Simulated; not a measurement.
# SnI2 (1T monolayer): the G0W0 gap against the k mesh

Wanted: mesh convergence of the gap correction in SnI2 (1T monolayer).

Method: G0W0 on PBE, plane waves, PAW.

### 1. Starting point

The cell holds 3 atoms: 1 Sn and 2 I. Its edges and angles: a = 4.575 Å, b = 4.575 Å, c = 30.600 Å, α = 90.0°, β = 90.0°, γ = 120.0°. Vacuum lies along c.

The structure was relaxed with PBE. The runs that relaxed it are not among those shown. Spin-orbit coupling is left out unless a step names it. The default PAW set here is soft_2. Its files were made with PBE. The Coulomb interaction is cut off across the vacuum.

### 2. The 3×3×1 mesh

Now the one-shot GW correction: screening in the RPA, then the self-energy of the levels asked for.

input.yaml reads:

```yaml
crystal:
  lattice:
    - [4.575192308, 0.0, 0.0]
    - [-2.287596154, 3.962232766, 0.0]
    - [0.0, 0.0, 30.6]
  atoms:
    - { symbol: Sn, position: [0.0, 0.0, 0.5] }
    - { symbol: I, position: [0.3333333333, 0.6666666667, 0.5603230293] }
    - { symbol: I, position: [0.6666666667, 0.3333333333, 0.4396769707] }
  periodic: [true, true, false]
kpoints:
  mp_grid: { grid: [3, 3, 1] }
hamiltonian:
  xc: pbe
scf:
  occupations: { method: fixed }
gw:
  n_empty_bands: 675
  ecut_chi: 66.0
  qp_bands: [v2, c2]
  qp_kpoints: band_edges
  screening: { model: contour_deformation }
```

The run is started by

```
> dft run input.yaml --threads 3 --pin off --max-ram 92160MiB --backend cuda --events-out ev --progress --plain --runs-dir out --devices 1 --max-vram 13GiB
```

Numbers of over 12 decimals in the logs are rounded to 6 here.

Output:

```text
GPUs: using 1 of 1 available (devices: 1).
Engine: dft, x86_64-unknown-linux-gnu
Pseudopotentials: kind: paw
Pseudopotential: Sn, paw, valence charge 14, recommended cutoff 420 eV (normal), Sn.paw
Pseudopotential: I, paw, valence charge 17, recommended cutoff 420 eV (normal), I.paw
Functional definition: PBE
  parameter kappa = 0.804
  parameter beta = 0.066725
  exchange = pbe_x(kappa = kappa, mu = beta*pi^2/3)
  correlation = pbe_c(beta = beta)
device memory: the entry about to start is reckoned to put 4.2 GiB on a device that reports 53.8 GiB free (of which the cap on the GPU budget leaves the run 13.0 GiB)
GPU FFT provider: cuFFT
GPU libraries: cuBLAS 13.8.2, cuFFT 12.4.0, cuSOLVER 12.3.4
Crystal: 3 atoms, lattice volume = 554.716 Å³
Basis set: ecut = 420 eV, 10873 PW (Γ)
Bands: 29, of which v1, the nominal top of the filled ones, is band 24 counted from 1 (23 counted from 0)
Symmetry: 12 space group operations
Space group: P-3m1 (ITA 164), of the structure as read, at distance tolerance 8.2e-5 Å
k-points: 3 of 9
Non-local potential: Sn, projectors of the file, l = 0: 2, l = 1: 2, l = 2: 2, l = 3: 2
Non-local potential: I, projectors of the file, l = 0: 2, l = 1: 2, l = 2: 2, l = 3: 2
PAW form: soft (Blöchl's): semilocal exchange-correlation on the pseudo side does not see the compensation charge
PAW one-centre angular grid: Sn, 590 points (default); XC on 64 Gauss nodes
PAW one-centre angular grid: I, 590 points (default); XC on 64 Gauss nodes
Initial density: superposition of atomic densities (neutral atoms: chi_scale 0, normalization atom), corrected by the library's trained network
Initial wavefunctions: pseudopotential atomic-orbital guess
GPU buffer pool allocated for 221184 grid points (all kernels)
GPU transforms: local potential and band sums: pruned to the plane-wave sphere, on 30×30×216
Functional: x = pbe(κ = 0.804, μ = 0.219515), c = pbe(β = 0.066725)
SCF iter   1: F=—  HF=-21051.629818 eV  |F-HF|=—  |Δ(HF+E_count)|=         —  Δρ=5.88e-4  dr2=7.94e-3  ethr=1.77e-3  ⟨swp⟩=6.3  Hψ=359  notcnv=0  defer=7
preconditioner: auto → Resta (q_TF=auto, 1.814 Å⁻¹)  ε∞=1.6  [insulator: Δε(μ)=2.133 eV  Ē_g=8.854 eV  n_scr=70 (ndim 8)  ℏωp=6.7 eV  f_vac=0.757  ε∞_Penn≈1.6  vacuum switching on, ρ_ref=5.7e-3 e/Å³]
SCF iter   2: F=—  HF=-21051.625736 eV  |F-HF|=—  |Δ(HF+E_count)|=   4.08e-3  Δρ=3.09e-4  dr2=8.27e-4  ethr=1.65e-5  ⟨swp⟩=4.3  Hψ=208  notcnv=0  defer=8
SCF iter   3: F=—  HF=-21051.625870 eV  |F-HF|=—  |Δ(HF+E_count)|=   1.34e-4  Δρ=1.41e-4  dr2=1.58e-4  ethr=1.72e-6  ⟨swp⟩=2.7  Hψ=136  notcnv=0  defer=8
SCF iter   4: F=—  HF=-21051.626091 eV  |F-HF|=—  |Δ(HF+E_count)|=   2.20e-4  Δρ=4.50e-5  dr2=1.85e-5  ethr=3.29e-7  ⟨swp⟩=3.0  Hψ=144  notcnv=0  defer=8
SCF iter   5: F=—  HF=-21051.626109 eV  |F-HF|=—  |Δ(HF+E_count)|=   1.84e-5  Δρ=1.54e-5  dr2=1.44e-6  ethr=3.85e-8  ⟨swp⟩=3.0  Hψ=164  notcnv=0  defer=8
SCF iter   6: F=-21051.626112 eV  HF=-21051.626112 eV  |F-HF|=8.59e-8  |Δ(HF+E_count)|=   3.26e-6  Δρ=3.30e-6  dr2=8.31e-8  ethr=2.08e-10  ⟨swp⟩=19.7  Hψ=610  notcnv=0
SCF 1 converged in 6 iterations: F = -21051.626112 eV  dr2 = 8.31e-8
[...]
device memory: the entry about to start is reckoned to put 5.6 GiB (of the 5.6 GiB reckoned in all, the device holds 0.1 GiB already) on a device that reports 58.1 GiB free (of which the cap on the GPU budget leaves the run 12.9 GiB)
NSCF: frozen V_eff on 3 k-points
[...]
device memory: the entry about to start is reckoned to put 7.5 GiB on a device that reports 58.7 GiB free (of which the cap on the GPU budget leaves the run 13.0 GiB)
NSCF: frozen V_eff on 3 k-points
WARN: eigensolver did not converge (k=0): 2 band(s) unlocked after 6 eigensolves, warm-restarted (20 sweeps on the last) at ethr=1.10e-11 eV (storage-precision floor; scheduled 1.00e-12 eV) (lowest unlocked band 702, counted from 0; max residual 3.25e-4 eV among the unlocked bands, 3.25e-4 eV over every band; other slots of this pass that fall short are told together in one closing line; warning suppressed until the next SCF loop or pass starts)
G₀W₀ screening: q 1/3
[... further progress lines ...]
device memory: the entry about to start is reckoned to put 1.4 GiB on a device that reports 54.0 GiB free (of which the cap on the GPU budget leaves the run 13.0 GiB)
NSCF: frozen V_eff on 1 k-points
SCF converged after 6 iterations
Free energy (F): -21051.626112 eV
Harris-Foulkes:  -21051.626112 eV  (|F-HF|=8.59e-8)
Internal energy: -21051.626112 eV  (E = F + TS)
E sigma→0 (E₀):  -21051.626112 eV
Fermi energy:    -6.111020 eV
--- Per-component energies (eV) ---
  E_band       = -1453.518887
  E_kinetic    = 560.099835
  E_local      = -71560.121739  (includes V_loc(G=0)·N_el)
  E_nonlocal   = -215.204157
  E_hartree    = 35646.527995
  E_xc         = -638.413383
  E_vxc        = -352.087790  (∫ρ·V_xc dr)
  E_paw        = -13763.254745  (= ΣΔE_a)
  E_vpaw       = -1179.270668  (= ΣTr[D̂ρ^β])
  E_aug_tail   = -0.000015  (compensation charges beyond the density's cutoff)
  E_ewald      = 28918.740098
  E_smearing   = -0.000000  (= −TS)
  E_closure    = -0.000000  (closes the sum)
  Σ components = -21051.626112   (vs F -21051.626112, Δ=0.00e0)
--- Band table (eV) ---
  k-point 0: bands = [... 20 lower, -7.1494, -6.9729, -6.9729, -6.3958, -3.9545, -3.0835, -3.0835, -0.5985, ... 1 higher]
  k-point 1: bands = [... 20 lower, -7.8791, -7.2258, -7.0111, -6.3318, -3.2188, -2.5025, -2.2441, -0.5128, ... 1 higher]
  k-point 2: bands = [... 20 lower, -8.5262, -7.2809, -7.2809, -6.1110, -2.4771, -2.4771, -1.9915, 0.7905, ... 1 higher]
--- G₀W₀: contour deformation, 6 samples at zero and on the imaginary axis and 1 off it, 9 q-points, 675 empty bands' worth ---
  eigenvalues of the whole cell's RPA ε∞ on this k-mesh (on a slab, of 1 + 4πα/V) = 1.1767, 2.2629, 2.2629; static W/v taken at q = 0 is 0.592131
  band pass: the eigensolver left bands unlocked in 1 slot; of largest residual, k=0: 1 band unlocked, the lowest band 703 (counted from 1), max residual 8.11e-5 eV over all its bands; `*` marks the rows of those k-points, and any row can be off: every row's sums read bands of every k-point
  gw.qp_kpoints: band_edges: 3 of 3 stored k-points solved, in 1 pass; an edge of the gap read off the rows below is read off those points alone
    ik  band        ε_KS         Σx   Σc(E_QP)       V_xc       Z   E_QP_lin       E_QP  E_QP is
     0    23     -6.9729   -17.2832     2.0605   -14.4016  0.7273    -7.8166    -7.7941  root *
     0    24     -6.3958   -15.8773     1.1299   -14.0287  0.7489    -7.1282    -7.1145  root *
     0    25     -3.9545    -6.9851    -3.2115   -10.7254  0.7709    -3.4192    -3.4257  root *
     0    26     -3.0835    -8.0494    -3.2792   -11.9512  0.7585    -2.4513    -2.4609  root *
     1    23     -7.0111   -17.1758     2.0612   -14.3051  0.7259    -7.8428    -7.8207  root
     1    24     -6.3318   -16.0222     1.2191   -14.0818  0.7452    -7.0673    -7.0530  root
     1    25     -3.2188    -7.7288    -3.1751   -11.4746  0.7655    -2.6402    -2.6482  root
     1    26     -2.5025    -8.7173    -3.3213   -12.7051  0.7525    -1.8241    -1.8361  root
     2    23     -7.2809   -16.6708     2.0868   -13.7689  0.7218    -8.1200    -8.0960  root
     2    24     -6.1110   -16.4457     1.2288   -14.5259  0.7461    -6.8147    -6.8019  root
     2    25     -2.4771    -8.3723    -3.2630   -12.2724  0.7569    -1.8292    -1.8402  root
     2    26     -2.4771    -8.3723    -3.2630   -12.2724  0.7569    -1.8292    -1.8402  root
```

The job ended after 16 s (1 × NVIDIA H100 80GB HBM3 (shared by 6 runs) with 3 threads of AMD EPYC 7R13 (Zen 3), shared host; peak memory 1.9 GiB; 19 s of CPU time).

This step gave:

```yaml
bands_summed: 699
plane_waves_in_the_screening_matrix: 611
q_points_in_the_mesh: 9
g0w0_gap_on_the_mesh: 3.376 eV
k_of_the_valence_top: 0.3333, 0.3333, 0
k_of_the_conduction_bottom: 0, 0, 0
starting_gap_on_the_mesh: 2.157 eV
z_at_the_valence_top: 0.7461
z_at_the_conduction_bottom: 0.7709
least_direct_g0w0_gap_on_the_computed_points: 3.689 eV
```

The gap on the mesh goes from 2.16 eV to 3.38 eV, a correction of +1.22 eV. Between the two edge states, bare exchange in place of the xc potential would open the gap by 5.66 eV, and correlation takes back 4.44 eV.

### 3. The 6×6×1 mesh

Only the mesh changes. It samples the long-range screening, which converges on its own terms.

Edit input.yaml of step 2 so:

```diff
@@ -11,3 +11,3 @@
 kpoints:
-  mp_grid: { grid: [3, 3, 1] }
+  mp_grid: { grid: [6, 6, 1] }
 hamiltonian:
```

Output:

```text
GPUs: using 1 of 1 available (devices: 1).
[...]
GPU FFT provider: cuFFT
GPU libraries: cuBLAS 13.8.2, cuFFT 12.4.0, cuSOLVER 12.3.4
Crystal: 3 atoms, lattice volume = 554.716 Å³
Basis set: ecut = 420 eV, 10873 PW (Γ)
Bands: 29, of which v1, the nominal top of the filled ones, is band 24 counted from 1 (23 counted from 0)
Symmetry: 12 space group operations
[...]
k-points: 7 of 36
[...]
GPU buffer pool allocated for 221184 grid points (all kernels)
[...]
SCF iter   1: F=—  HF=-21051.623988 eV  |F-HF|=—  |Δ(HF+E_count)|=         —  Δρ=5.90e-4  dr2=7.67e-3  ethr=1.77e-3  ⟨swp⟩=6.1  Hψ=872  notcnv=0  defer=17
[...]
SCF iter   7: F=-21051.620100 eV  HF=-21051.620100 eV  |F-HF|=3.34e-8  |Δ(HF+E_count)|=   1.13e-7  Δρ=1.17e-6  dr2=1.14e-8  ethr=2.08e-10  ⟨swp⟩=21.6  Hψ=1246  notcnv=0
SCF 1 converged in 7 iterations: F = -21051.620100 eV  dr2 = 1.14e-8
[...]
1    23     -6.9290   -17.2199     1.9546   -14.4501  0.7286    -7.7664    -7.7442  root
     1    24     -6.0361   -16.6354     1.1016   -14.8158  0.7504    -6.7671    -6.7540  root
     1    25     -3.4742    -7.5644    -3.0887   -11.2451  0.7726    -2.8744    -2.8822  root
     1    26     -2.9083    -8.2472    -3.1640   -12.0601  0.7632    -2.2489    -2.2594  root
     2    23     -7.0175   -17.1173     1.9878   -14.3030  0.7269    -7.8675    -7.8441  root
     2    24     -6.3367   -16.0246     1.1783   -14.0801  0.7461    -7.1194    -7.1030  root
     2    25     -3.2225    -7.7874    -3.0794   -11.4773  0.7706    -2.6035    -2.6121  root
     2    26     -2.5088    -8.7092    -3.2887   -12.7009  0.7541    -1.7925    -1.8059  root
[...]
6    23     -7.2834   -16.7294     2.0963   -13.7692  0.7208    -8.1755    -8.1472  root
     6    24     -6.1168   -16.4595     1.1890   -14.5252  0.7475    -6.8770    -6.8620  root
     6    25     -2.4819    -8.3505    -3.2316   -12.2721  0.7589    -1.7792    -1.7920  root
     6    26     -2.4819    -8.3505    -3.2316   -12.2721  0.7589    -1.7792    -1.7920  root
[key lines of the parts left out:]
SCF converged after 7 iterations
Free energy (F): -21051.620100 eV
Fermi energy:    -6.032499 eV
```

Elapsed: 62 s, on 1 × NVIDIA H100 80GB HBM3 (shared by 6 runs) with 3 threads; peak memory 2.7 GiB; 1.7 min of CPU time.

This step gave:

```
bands summed                                 : 699
plane waves in the screening matrix          : 611
q-points in the mesh                         : 36
G0W0 gap on the mesh                         : 3.348 eV
k of the valence top                         : 0, 0.1667, 0
k of the conduction bottom                   : 0, 0, 0
starting gap on the mesh                     : 2.075 eV
Z at the valence top                         : 0.7504
Z at the conduction bottom                   : 0.7789
least direct G0W0 gap on the computed points : 3.751 eV
```

Against the run with 3×3×1 mesh, 675 empty bands, screening to 66 eV, the gap moves by −0.03 eV, while the start moved by −0.08 eV. A band edge is found at another k point on this mesh.

### 4. The 9×9×1 mesh

Edit input.yaml of step 3 so:

```diff
@@ -11,3 +11,3 @@
 kpoints:
-  mp_grid: { grid: [6, 6, 1] }
+  mp_grid: { grid: [9, 9, 1] }
 hamiltonian:
```

Output:

```text
GPUs: using 1 of 1 available (devices: 1).
[...]
GPU FFT provider: cuFFT
GPU libraries: cuBLAS 13.8.2, cuFFT 12.4.0, cuSOLVER 12.3.4
Crystal: 3 atoms, lattice volume = 554.716 Å³
Basis set: ecut = 420 eV, 10873 PW (Γ)
Bands: 29, of which v1, the nominal top of the filled ones, is band 24 counted from 1 (23 counted from 0)
Symmetry: 12 space group operations
[...]
k-points: 12 of 81
[...]
2    26     -2.7156    -8.5563    -3.2485   -12.4939  0.7577    -2.0143    -2.0264  root
[...]
11    23     -7.2839   -16.7341     2.0937   -13.7694  0.7213    -8.1836    -8.1549  root
    11    24     -6.1173   -16.4610     1.1825   -14.5254  0.7483    -6.8854    -6.8703  root
    11    25     -2.4820    -8.3475    -3.2252   -12.2719  0.7597    -1.7699    -1.7829  root
    11    26     -2.4820    -8.3475    -3.2252   -12.2719  0.7597    -1.7699    -1.7829  root
[key lines of the parts left out:]
SCF converged after 6 iterations
Free energy (F): -21051.621043 eV
Fermi energy:    -6.004242 eV
```

Run time: 2.7 min. Hardware: 1 × NVIDIA H100 80GB HBM3 (shared by 6 runs) with 3 threads; peak memory 4 GiB.

This step gave:

| Quantity | Value |
| --- | --- |
| bands summed | 699 |
| plane waves in the screening matrix | 611 |
| G0W0 gap on the mesh | 3.322 eV |
| k of the valence top | 0.1111, 0.1111, 0 |
| k of the conduction bottom | 0, 0, 0 |
| starting gap on the mesh | 2.047 eV |
| least direct G0W0 gap on the computed points | 3.761 eV |

Against the run with 6×6×1 mesh, 675 empty bands, screening to 66 eV, the gap moves by −0.03 eV, while the start moved by −0.03 eV. A band edge is found at another k point on this mesh.

### 5. The meshes together

Times are wall times on 1 × NVIDIA H100 80GB HBM3 (shared by 6 runs) with 3 threads of AMD EPYC 7R13 (Zen 3), shared host, good to a factor of about two.

| mesh | points | irreducible | start (eV) | G0W0 (eV) | shift (eV) | mean of 1 + 4πα/V (set by the cell height) | time |
| --- | --- | --- | --- | --- | --- | --- | --- |
| 3×3×1 | 9 | 3 | 2.157 | 3.376 | +1.220 | 1.90 | 16 s |
| 6×6×1 | 36 | 7 | 2.075 | 3.348 | +1.273 | 1.91 | 62 s |
| 9×9×1 | 81 | 12 | 2.047 | 3.322 | +1.275 | 1.89 | 2.7 min |

### 6. What came out

| Quantity | Value |
| --- | --- |
| 3×3×1 | 3.376 eV (shift +1.220) |
| 6×6×1 | 3.348 eV (shift +1.273) |
| 9×9×1 | 3.322 eV (shift +1.275) |
| settings | PBE start, 675 empty bands, 66 eV |

**Reading.** The shift is +1.22 eV on 3×3×1 and +1.27 eV on 9×9×1. On 9×9×1 the edges lie at (0.111, 0.111, 0.000) and Γ, on 6×6×1 at (0.000, 0.167, 0.000) and Γ, so these two shifts belong to different pairs of states. The mean of 1 + 4πα/V (set by the cell height) ranges from 1.89 to 1.91 and ends at 1.89. The starting gap changes too, by 0.11 eV, since the meshes hold different points and converge the density differently. From 9 to 81 points the time grows 10-fold. Bands and cutoff are modest here, so the values stand off the basis limit. The many-body steps are scalar-relativistic: spin-orbit coupling is not in them.

[Paths, hosts, dates, memory and timing lines, banners, echoed tables and standing remarks are left out of the program output.]

[Logs are printed without paths, hosts, clocks, repeated set-up lines and the standing remarks that a program may print on its own settings, such as how far it seeks lower states.]

[Runs of the session that timed out or met a known fault of the program may be left out.]

[Cells called generated may have been cut or substituted from an entry of the Crystallography Open Database or the Materials Project.]

[Hosts, paths, dates, database ids (printed as entryN), source tags and the programs' standing remarks are cut or masked in the printed files.]
